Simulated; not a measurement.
# linear V chain: period, moment and channels by functional, part 2 of 4

Wanted: the relaxed geometry and the open channels of the linear V chain, by several methods.

DFT PBE, plane waves, PAW; relaxation of a chain's period (the session's first sound run).

So far, absolute moment (μB): step 2 (the relaxed wire, level PBE, cutoff 420 eV) 4.06.

## Step 3: Bands of the perfect wire, level PBE, cutoff 420 eV

This step: DFT PBE, plane waves, PAW; channels and complex bands of a perfect chain.

At the relaxed period the Bloch states of the perfect chain are found at each energy: those that move forward count the open channels, and those that decay describe how a disturbance dies away inside the wire itself. An energy step of 0.035 eV is under the 0.039 eV that the program asks for its thermal average at 300 K.

File input.yaml:

```yaml
crystal:
  lattice:
    - [7.5, 0.0, 0.0]
    - [0.0, 7.5, 0.0]
    - [0.0, 0.0, 2.6269089113]
  atoms:
    - { symbol: V, position: [0.5, 0.5, 0.0], spin: 2.96 }
magnetization:
  spin_polarized: true
kpoints:
  mp_grid: { grid: [1, 1, 31] }
  band_path: { path: ["Γ", Z], npoints: 60 }
scf:
  occupations: { method: fermi_dirac, width: 0.05 }
hamiltonian:
  xc: pbe
output:
  transmission:
    e_range: [-2, 2]
    de: 0.035
    kmesh: [1, 1]
    reduced_basis: true
    leads: [[0, 0]]
  dos: { projected: true, e_range: [-6, 4] }
  write_potential: true
  write_density: true
  volumetric_format: npy
  elf: true
```

Started as:

```
$ dft run input.yaml --threads 4 --pin off --max-ram 8192MiB --backend cpu --events-out ev --progress --plain --runs-dir out
```

Numbers of over 12 decimals in the logs are rounded to 6 here.

Output:

```text
[...]
Crystal: 1 atoms, lattice volume = 147.764 Å³
Basis set: ecut = 420 eV, 2913 PW (Γ)
Bands: 12, of which v1, the nominal top of the filled ones, is band 7 counted from 1 (6 counted from 0)
Symmetry: 16 space group operations
[...]
k-points: 16 of 31
[...]
Starting moments: Σ|m| = 2.96 μB on 1 of 1 site
[...]
SCF iter   1: F=—  HF=-2907.862765 eV  |F-HF|=—  |Δ(HF+E_count)|=         —  Δρ=2.54e-2 (↑2.54e-2 ↓6.99e-3)  dr2=1.64e0  dr2_m=2.44e-1  M=3.834 μB ∫|m|=3.834 μB  β_m=0.30  ethr=3.10e-3  ⟨swp⟩=5.4  Hψ=2114  notcnv=0
[...]
SCF iter  19: F=-2908.429675 eV  HF=-2908.429675 eV  |F-HF|=4.16e-9  |Δ(HF+E_count)|=   2.19e-7  Δρ=9.70e-7 (↑9.70e-7 ↓5.01e-7)  dr2=3.19e-10  dr2_m=5.90e-10  M=4.036 μB ∫|m|=4.036 μB  ethr=3.85e-10  ⟨swp⟩=3.7  Hψ=1524  notcnv=0
SCF 1 converged in 19 iterations: F = -2908.429675 eV  dr2 = 3.19e-10
[...]
transmission: 8 of 48 steps passed
transmission: 12 of 48 steps passed
[...]
transmission: 48 of 48 steps passed
Symmetry: 8 space group operations
[...]
SCF iter   3: F=—  HF=-2908.429512 eV  |F-HF|=—  |Δ(HF+E_count)|=   2.76e-4  Δρ=9.73e-5 (↑9.73e-5 ↓2.55e-5)  dr2=5.59e-6  dr2_m=3.37e-6  M=4.036 μB ∫|m|=4.036 μB  ethr=2.96e-6  ⟨swp⟩=1.0  Hψ=916  notcnv=0
an SCF along what the orbitals of the run's state read of its open shells (or to have them read: on a GPU, or by another smearing), with 8 of the crystal's symmetry operations given up, reached no lower state that the run goes on to. This is no proof of a minimum
[...]
WARN: The output density's exchange-correlation potential varies sharply where the density is thin. Do not read a vacuum level from v_tot or v_xc, or from such a field of the output density. On a cell that repeats whose density bears no net charge and no dipole along the vacuum's axis use v_es (v_loc + v_h of the components); under efield.dipole_correction with no amplitude use v_es + v_field, which holds any externa [...]
NSCF: frozen V_eff on 61 k-points
SCF converged after 19 iterations
Magnetization: 4.0358 μB (8.5179 up, 4.4821 down)
Absolute magnetization: 4.0358 μB (∫|ρ↑−ρ↓|, with the PAW one-centre terms)
[...]
Per-site moments (μB) at R_I (Å): [(2.954076, 1.083600)]
Free energy (F): -2908.429675 eV
[...]
Internal energy: -2908.402069 eV  (E = F + TS)
E sigma→0 (E₀):  -2908.415872 eV
Entropy (-TS):   -0.027606 eV (-27.606 meV/atom)
Fermi energy:    -1.628252 eV
[...]
--- Band table (eV; the first three rows and the last of 32) ---
  k-point 0 ↑: bands = [... 3 lower, -40.1872, -5.1345, -3.0269, -2.3079, -2.2049, -0.6949, -0.6949, -0.4671, ... 1 higher]
  k-point 1 ↑: bands = [... 3 lower, -40.1930, -5.0997, -3.0113, -2.3014, -2.1979, -0.8544, -0.8544, -0.3046, ... 1 higher]
  k-point 2 ↑: bands = [... 3 lower, -40.2102, -4.9958, -2.9647, -2.2821, -2.1774, -1.0897, -1.0897, -0.0589, ... 1 higher]
  k-point 15 ↓: bands = [... 3 lower, -37.2137, -0.8184, -0.8184, 1.2310, 1.2775, 1.4451, 1.9798, 5.5588, ... 1 higher]
--- Transmission ---
  basis      : 497 plane waves across, 4 finite elements along
  points     : 1, standing for a mesh of 1 x 1
  filling    : by the input's occupations and mesh, since the crystals that have channels conduct as metals do. If one of these is a semiconductor, that mesh has misplaced its level
  energies   : 115 from -2.000000 to 1.990000 eV about the Fermi level, 0.035000 eV apart; the leads are filled to 0.000000 eV, and channels, transmission and decay are at -0.005000 eV
  crystal 0  : V1, at the sites [0, 0], period 2.6269 Å: whole cells are its period
    offset         : up to 0.0000 Å between an atom of the period and one for which it stands
    filled         : 3.8 meV over the level at which it is neutral
    channels       : 5.000000e0 up, 1.000000e0 down
    conductance    : 4.3893e14 S/m² at 300 K; may be off by some 0.0 % by where its bands' edges are placed, 0.6 % from the distance to neutral
```

It took 26 s on 4 threads of Arm Neoverse V1, shared host; peak memory 0.52 GiB.

This step gave:

```yaml
energy_at_zero_smearing: -2908.4159 eV
total_moment: 4.036 μB
absolute_moment: 4.036 μB
channels_at_the_energy_nearest_the_fermi_level_spin_up: 5
channels_at_the_energy_nearest_the_fermi_level_spin_down: 1
conductance_of_the_lead_as_this_run_defines_it: 3.187 G₀
band_gap: 0 eV
```

The open channels of the lead by energy, zero at the Fermi level:

```tsv
energy (eV)	spin up	spin down
-2.00	1	0
-1.90	1	0
-1.79	1	0
-1.69	1	0
-1.58	3	1
-1.48	3	1
-1.37	4	1
-1.23	4	1
-1.12	4	1
-1.02	4	1
-0.92	4	1
-0.81	4	1
-0.70	4	1
-0.60	5	1
-0.49	6	1
-0.39	6	1
-0.28	6	1
-0.18	6	1
-0.07	6	1
-0.01	5	1
0.07	5	1
0.17	4	1
0.28	4	1
0.38	4	1
0.48	3	1
0.59	3	1
0.69	3	1
0.80	3	2
0.91	3	4
1.01	1	4
1.11	1	4
1.22	3	4
1.36	3	4
1.47	3	4
1.57	3	4
1.68	3	4
1.78	3	4
1.89	3	4
1.99	3	5
```

Spin up; the slowest values at each energy, most degenerate partners merged, listed up to 1.5 1/Å. The Im kz of the slowest decaying states by energy, zero at the Fermi level:

```tsv
energy (eV)	decay 1 (Å⁻¹)	decay 2 (Å⁻¹)	decay 3 (Å⁻¹)	decay 4 (Å⁻¹)
-2.000	0.354	0.466	0.916	0.917
-1.790	0.221	0.379	0.857	0.861
-1.615	0.284	0.801	0.810	1.09
-1.405	0.0490	0.723	0.740	1.07
-1.195	0.626	0.656	1.04	1.13
-0.985	0.497	0.549	1.02	1.10
-0.810	0.335	0.427	0.994	1.08
-0.600	0.141	0.969	1.05	1.24
-0.390	0.944	1.02	1.21	1.36
-0.215	0.923	0.999	1.18	1.35
-0.005	0.0792	0.898	0.969	1.15
0.205	0.245	0.403	0.874	0.937
0.415	0.0662	0.449	0.540	0.850
0.590	0.215	0.551	0.621	0.832
0.800	0.305	0.641	0.698	0.811
1.010	0.0333	0.369	0.712	0.759
1.185	0.411	0.761	0.774	0.778
1.395	0.454	0.734	0.764	0.811
1.605	0.491	0.692	0.751	0.855
1.815	0.523	0.647	0.741	0.863
```

Spin down; the slowest values at each energy, most degenerate partners merged, listed up to 1.5 1/Å. The Im kz of the slowest decaying states by energy, zero at the Fermi level:

```tsv
energy (eV)	decay 1 (Å⁻¹)	decay 2 (Å⁻¹)	decay 3 (Å⁻¹)	decay 4 (Å⁻¹)
-2.000	0.241	0.865	0.941	1.20
-1.790	0.145	0.832	0.911	1.17
-1.615	0.804	0.884	1.15	1.18
-1.405	0.769	0.850	1.12	1.16
-1.195	0.732	0.815	1.09	1.13
-0.985	0.692	0.776	1.06	1.11
-0.810	0.658	0.742	1.04	1.09
-0.600	0.613	0.698	1.01	1.06
-0.390	0.565	0.649	0.971	1.03
-0.215	0.520	0.604	0.941	1.01
-0.005	0.461	0.544	0.903	0.980
0.205	0.393	0.473	0.862	0.951
0.415	0.307	0.386	0.817	0.916
0.590	0.210	0.290	0.777	0.878
0.800	0.0487	0.724	0.827	0.860
1.010	0.663	0.772	0.826	0.921
1.185	0.605	0.720	0.796	0.894
1.395	0.521	0.648	0.758	0.859
1.605	0.412	0.561	0.718	0.823
1.815	0.241	0.450	0.675	0.785
```

Electronic bands along the path, in eV, zero at the Fermi level:

```tsv
point	up 7	up 8	up 9	up 10	down 5	down 6	down 7	down 8
Γ	-0.68	-0.58	0.93	0.93	-1.67	0.74	1.92	2.15
halfway	-0.80	-0.56	-0.35	-0.23	0.14	1.59	1.59	1.85
Z	-0.01	0.13	0.40	2.06	0.81	0.81	2.88	2.91
```

Spin density in the ca plane at fractional y = 0.500, with atoms of V within 0.2 Å of it.

Ten even steps from '_' (0.0 e/Å³) to '@' (3.6 e/Å³), each cell a mean:
```
____________________________
____________________________
____________________________
____________________________
____________________________
____________________________
____________________________
____________________________
____________________________
......__________________....
++==::..______________..::==
@@%%==::______________::==%%
##**--..______________..--**
::::..__________________..::
____________________________
____________________________
____________________________
____________________________
____________________________
____________________________
____________________________
____________________________
____________________________
____________________________
```
Columns run along c (2.6 Å), rows up along a (7.5 Å). Atoms in or near the plane, at fractional coordinates: V at (0.00, 0.50).

ELF in the ca plane at fractional y = 0.500, with atoms of V within 0.2 Å of it. It is the smooth field of the valence electrons, not physical close to the nuclei.

Ten even steps from '0' (0.01) to '9' (0.76), each cell a mean:
```
00000000000000
00000000000000
11111111111111
22222222222222
22233333333322
33334555554333
22334566654332
11223567653221
32222356532222
77532245422357
99974234324799
99996334336999
99985234325899
88753245423578
44322356532234
21123467643211
22234567654322
23334556554333
22333444443332
22222222222222
11111111111111
00000000000000
00000000000000
00000000000000
```
Columns run along c (2.6 Å), rows up along a (7.5 Å). Atoms in or near the plane, at fractional coordinates: V at (0.00, 0.50).

Electrostatic potential energy in the ca plane at fractional y = 0.500, with atoms of V within 0.2 Å of it. With pseudopotentials it is smooth inside the atoms' cores, unlike the true potential.

Ten even steps from '_' (-32 eV) to '@' (2 eV), each cell a mean:
```
@@@@@@@@@@@@@@@@@@@@@@@@@@@@
@@@@@@@@@@@@@@@@@@@@@@@@@@@@
@@@@@@@@@@@@@@@@@@@@@@@@@@@@
@@@@@@@@@@@@@@@@@@@@@@@@@@@@
@@@@@@@@@@@@@@@@@@@@@@@@@@@@
@@@@@@@@@@@@@@@@@@@@@@@@@@@@
@@@@@@@@@@@@@@@@@@@@@@@@@@@@
%%%%%%%%@@@@@@@@@@@@@@%%%%%%
++++**##%%%%@@@@@@%%%%##**++
____..--**##%%%%%%##**--..__
..______::**##%%##**::______
--::____..++######++..____::
::..____..++######++..____..
______..==##%%%%%%##==..____
----++**##%%%%%%%%%%##**++--
####%%%%%%@@@@@@@@@@%%%%%%##
@@@@@@@@@@@@@@@@@@@@@@@@@@@@
@@@@@@@@@@@@@@@@@@@@@@@@@@@@
@@@@@@@@@@@@@@@@@@@@@@@@@@@@
@@@@@@@@@@@@@@@@@@@@@@@@@@@@
@@@@@@@@@@@@@@@@@@@@@@@@@@@@
@@@@@@@@@@@@@@@@@@@@@@@@@@@@
@@@@@@@@@@@@@@@@@@@@@@@@@@@@
@@@@@@@@@@@@@@@@@@@@@@@@@@@@
```
Columns run along c (2.6 Å; values clipped at the 3rd and 97th percentile), rows up along a (7.5 Å). Atoms in or near the plane, at fractional coordinates: V at (0.00, 0.50).

By hand: the program gives 4.3893 × 10^14 S/m² over the cell's cross-section of 56.25 Å² = 5.625 × 10^-19 m², so one cell conducts 2.469 × 10^-4 S. Divided by G0 = 2e²/h = 7.748 × 10^-5 S this is 3.19 G0, a resistance of 4.05 kΩ.

At the computed energy nearest the Fermi level there are 5 spin-up and 1 spin-down channels, and the thermal average gives 3.19 G₀.

## Step 4: Relaxing the period

This step: DFT RPBE, plane waves, PAW; relaxation of a chain's period.

The relaxation is repeated under another functional. RPBE strengthens the exchange enhancement and tends to longer, weaker bonds than PBE.

input.yaml, the sections that differ from step 3:

```yaml
crystal:
  lattice:
    - [7.5, 0.0, 0.0]
    - [0.0, 7.5, 0.0]
    - [0.0, 0.0, 2.8458]
  atoms:
    - { symbol: V, position: [0.5, 0.5, 0.0], spin: 3.0 }
kpoints:
  mp_grid: { grid: [1, 1, 29] }
hamiltonian:
  xc: rpbe
relax:
  cell: { fix: [a, b, alpha, beta, gamma] }
  max_steps: 60
# magnetization, scf: as in step 3
# output: removed
```

Output:

```text
[...]
Crystal: 1 atoms, lattice volume = 160.076 Å³
Basis set: ecut = 420 eV, 3145 PW (Γ), exchange–correlation on 108×108×40 points (8 copies of the dense FFT grid, shifted against one another)
Bands: 12, of which v1, the nominal top of the filled ones, is band 7 counted from 1 (6 counted from 0)
Symmetry: 16 space group operations
[...]
-0.208573       0.000000       0.000000
        0.000000      -0.208573       0.000000
        0.000000       0.000000       0.005478
  P = ⅓ Tr σ = -0.1372 GPa (-1.372 kbar)
--- Relaxed structure (4 steps of the walk, 4 accepted, 1 SCFs on fresh bases) ---
[...]
cell:  # Å, volume = 149.9327 Å³
    - [7.5, 0.0, 0.0]
    - [0.0, 7.5, 0.0]
    - [0.0, 0.0, 2.665470]
  atoms:
    - { symbol: V, position: [0.5, 0.5, 0.0] }
[key lines of the parts left out:]
SCF converged after 9 iterations
Magnetization: 4.0763 μB (8.5382 up, 4.4618 down)
Free energy (F): -2913.251261 eV
Fermi energy:    -1.566780 eV
```

It took 7 s on 4 threads; peak memory 0.42 GiB; 24 s of CPU time.

The steps of the relaxation:

```tsv
step	energy less that of the first step (eV)	largest force component (eV/Å)	pressure (GPa)	volume (Å³)
1	0.0000	0.0000	-0.58	160.08
2	-0.0249	0.0000	-0.45	156.54
3	-0.0448	0.0000	-0.07	148.73
4	-0.0455	0.0000	-0.14	149.93
5*	-0.0449	0.0000	-0.14	149.93
```

Relaxation steps marked * repeat the geometry before them on a plane-wave basis chosen anew for their cell, so energy and pressure can jump there.

```tsv
cell as run	before	after	change
c (Å)	2.846	2.665	-6.3 %
```

Final coordinates:

```cif
data_structure
_symmetry_space_group_name_H-M 'P 1'
_symmetry_Int_Tables_number 1
_cell_length_a 7.5000
_cell_length_b 7.5000
_cell_length_c 2.6655
_cell_angle_alpha 90.000
_cell_angle_beta 90.000
_cell_angle_gamma 90.000
_cell_volume 149.93
loop_
_atom_site_label
_atom_site_type_symbol
_atom_site_fract_x
_atom_site_fract_y
_atom_site_fract_z
_atom_site_occupancy
V1 V 0.50000 0.50000 0.00000 1
```

The cell's length comes to 2.665 Å, +1.5 % against the first run, with an absolute moment of 4.08 μB a cell.

## Step 5: The wire at its relaxed period, level RPBE, cutoff 420 eV

This step: DFT RPBE, plane waves, PAW; channels and complex bands of a perfect chain.

The channels are counted again under RPBE, at the period that it gave.

input.yaml, the sections that differ from step 4:

```yaml
crystal:
  lattice:
    - [7.5, 0.0, 0.0]
    - [0.0, 7.5, 0.0]
    - [0.0, 0.0, 2.6654703563]
  atoms:
    - { symbol: V, position: [0.5, 0.5, 0.0], spin: 3.0 }
kpoints:
  mp_grid: { grid: [1, 1, 31] }
  band_path: { path: ["Γ", Z], npoints: 60 }
output:
  transmission:
    e_range: [-2, 2]
    de: 0.035
    kmesh: [1, 1]
    reduced_basis: true
    leads: [[0, 0]]
  dos: { projected: true, e_range: [-6, 4] }
# magnetization, scf, hamiltonian: as in step 4
# relax: removed
```

Output:

```text
[...]
Crystal: 1 atoms, lattice volume = 149.933 Å³
Basis set: ecut = 420 eV, 3009 PW (Γ)
Bands: 12, of which v1, the nominal top of the filled ones, is band 7 counted from 1 (6 counted from 0)
Symmetry: 16 space group operations
[...]
k-points: 16 of 31
[...]
Starting moments: Σ|m| = 3 μB on 1 of 1 site
[...]
--- Transmission ---
  basis      : 497 plane waves across, 4 finite elements along
  points     : 1, standing for a mesh of 1 x 1
[...]
crystal 0  : V1, at the sites [0, 0], period 2.6655 Å: whole cells are its period
[...]
filled         : 3.8 meV over the level at which it is neutral
    channels       : 5.000000e0 up, 1.000000e0 down
[...]
[key lines of the parts left out:]
SCF converged after 31 iterations
Magnetization: 4.0409 μB (8.5204 up, 4.4796 down)
Free energy (F): -2913.252477 eV
Fermi energy:    -1.584806 eV
```

Elapsed: 28 s, on 4 threads; peak memory 0.54 GiB.

At the computed energy nearest the Fermi level there are 5 spin-up and 1 spin-down channels, and the thermal average gives 3.02 G₀.

## Step 6: The relaxed wire

This step: DFT LDA, plane waves, PAW; relaxation of a chain's period.

The relaxation is repeated under another functional. LDA has no gradient terms and tends to overbind, so it marks the short end of the likely bond lengths.

input.yaml, the sections that differ from step 5:

```yaml
crystal:
  lattice:
    - [7.5, 0.0, 0.0]
    - [0.0, 7.5, 0.0]
    - [0.0, 0.0, 2.8458]
  atoms:
    - { symbol: V, position: [0.5, 0.5, 0.0], spin: 3.0 }
kpoints:
  mp_grid: { grid: [1, 1, 29] }
hamiltonian:
  xc: lda
relax:
  cell: { fix: [a, b, alpha, beta, gamma] }
  max_steps: 60
# magnetization, scf: as in step 5
# output: removed
```

Output:

```text
[...]
Crystal: 1 atoms, lattice volume = 160.076 Å³
Basis set: ecut = 420 eV, 3145 PW (Γ)
Bands: 12, of which v1, the nominal top of the filled ones, is band 7 counted from 1 (6 counted from 0)
Symmetry: 16 space group operations
[...]
k-points: 15 of 29
[...]
Starting moments: Σ|m| = 3 μB on 1 of 1 site
[...]
-0.235414       0.000000       0.000000
        0.000000      -0.235414       0.000000
        0.000000       0.000000       0.016616
  P = ⅓ Tr σ = -0.1514 GPa (-1.514 kbar)
--- Relaxed structure (5 steps of the walk, 5 accepted, 1 SCFs on fresh bases) ---
[...]
cell:  # Å, volume = 142.7620 Å³
    - [7.5, 0.0, 0.0]
    - [0.0, 7.5, 0.0]
    - [0.0, 0.0, 2.537991]
  atoms:
    - { symbol: V, position: [0.5, 0.5, 0.0] }
[key lines of the parts left out:]
SCF converged after 7 iterations
Magnetization: 4.0393 μB (8.5196 up, 4.4804 down)
Free energy (F): -2855.626845 eV
Fermi energy:    -1.779012 eV
```

The job ended after 5.6 s (4 threads; peak memory 0.39 GiB).

The steps of the relaxation:

```tsv
step	energy less that of the first step (eV)	largest force component (eV/Å)	pressure (GPa)	volume (Å³)
1	0.0000	0.0000	-0.99	160.08
2	-0.0907	0.0000	-0.77	153.35
3	-0.1512	0.0000	-0.36	145.67
4	-0.1559	0.0000	-0.06	141.72
5	-0.1569	0.0000	-0.15	142.76
6*	-0.1566	0.0000	-0.15	142.76
```

Relaxation steps marked * repeat the geometry before them on a plane-wave basis chosen anew for their cell, so energy and pressure can jump there.

```tsv
cell as run	before	after	change
c (Å)	2.846	2.538	-10.8 %
```

The relaxed structure:

```xyz
1
Lattice="7.5000 0.0000 0.0000 0.0000 7.5000 0.0000 0.0000 0.0000 2.5380" Properties=species:S:1:pos:R:3
V     3.7500    3.7500    0.0000
```

The cell's length comes to 2.538 Å, -3.4 % against the first run, with an absolute moment of 4.04 μB a cell.

## Step 7: Bands of the perfect wire, level LDA, cutoff 420 eV

This step: DFT LDA, plane waves, PAW; channels and complex bands of a perfect chain.

The channels are counted again under LDA, at the period that it gave.

input.yaml, the sections that differ from step 6:

```yaml
crystal:
  lattice:
    - [7.5, 0.0, 0.0]
    - [0.0, 7.5, 0.0]
    - [0.0, 0.0, 2.5379906964]
  atoms:
    - { symbol: V, position: [0.5, 0.5, 0.0], spin: 2.9 }
kpoints:
  mp_grid: { grid: [1, 1, 32] }
  band_path: { path: ["Γ", Z], npoints: 60 }
output:
  transmission:
    e_range: [-2, 2]
    de: 0.035
    kmesh: [1, 1]
    reduced_basis: true
    leads: [[0, 0]]
  dos: { projected: true, e_range: [-6, 4] }
# magnetization, scf, hamiltonian: as in step 6
# relax: removed
```

Output:

```text
[...]
Crystal: 1 atoms, lattice volume = 142.762 Å³
Basis set: ecut = 420 eV, 2809 PW (Γ)
Bands: 12, of which v1, the nominal top of the filled ones, is band 7 counted from 1 (6 counted from 0)
Symmetry: 16 space group operations
[...]
k-points: 17 of 32
[...]
Starting moments: Σ|m| = 2.9 μB on 1 of 1 site
[...]
--- Transmission ---
  basis      : 497 plane waves across, 4 finite elements along
  points     : 1, standing for a mesh of 1 x 1
[...]
crystal 0  : V1, at the sites [0, 0], period 2.5380 Å: whole cells are its period
[...]
filled         : 1.4 meV over the level at which it is neutral
    channels       : 6.000000e0 up, 1.000000e0 down
[...]
[key lines of the parts left out:]
SCF converged after 9 iterations
Magnetization: 4.0517 μB (8.5259 up, 4.4741 down)
Free energy (F): -2855.627399 eV
Fermi energy:    -1.760400 eV
```

The job ended after 21 s (4 threads; peak memory 0.51 GiB).

At the computed energy nearest the Fermi level there are 6 spin-up and 1 spin-down channels, and the thermal average gives 3.44 G₀.

(Part 2 of 4 ends here.)

[Logs are printed without paths, hosts, clocks, repeated set-up lines and the standing remarks that a program may print on its own settings, such as how far it seeks lower states.]

[Hosts, paths, dates, database ids (printed as entryN), source tags and the programs' standing remarks are cut or masked in the printed files.]
